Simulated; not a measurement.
# Calculated records

### Ta2NF2 MXene bilayer (AA) in a perpendicular field

The cell holds 10 atoms: 4 F, 4 Ta and 2 N. Its edges and angles: a = 3.285 Å, b = 3.285 Å, c = 29.361 Å, α = 90.0°, β = 90.0°, γ = 120.0°. Regions: layer 1: Ta2NF2 MXene, 5 atoms (2 F, 2 Ta and 1 N); layer 2: Ta2NF2 MXene, 5 atoms (2 F, 2 Ta and 1 N). Vacuum lies along c.

- method: plane-wave DFT, PBE-D3(BJ), built-in PAW (and 2 further levels or steps)
- program: unnamed code
- settings of one run: cutoff 420 eV, 18×18×1 k-mesh, smearing width 0.05 eV, 2 layers, stack Ta2NF2 MXene bilayer (AA), PAW set soft 2
- cost: 10 runs, 6.2 min in all on 4 threads of AMD EPYC 9R14 (Zen 4), shared host (the runs of this entry)
- notes: The program’s warnings: xc potential rough in thin density. There is no gap over 0.03 eV, with or without the field. The first relaxation ran with spin and lost its moment, and the later runs have none; other magnetic states were not tried. Spin-orbit coupling is left out, which matters for the bands of elements this heavy. The MXene’s terminations sit over the metal atoms of its far layer; the site over carbon or nitrogen, which some compounds prefer, was not run.
- gap without field: none
- work function, upper face: 3.61 eV
- equivalent conductor thickness, atoms held: 12.0 Å
- equivalent conductor thickness, atoms relaxed: 12.5 Å

The induced dipole equals that of a perfect conductor 11.96 Å thick, while the outer atoms lie 11.36 Å apart. Letting the atoms follow the field adds 0.50 Å to the equivalent conductor thickness: the ionic part of the response.

[Hosts, paths, dates, database ids (printed as entryN), source tags and the programs' standing remarks are cut or masked in the printed files.]

[Maps of the electrostatic potential energy from the program leave out the sawtooth potential of an applied field or a dipole correction, so their vacuum need not be flat; planar profiles and work functions include it.]
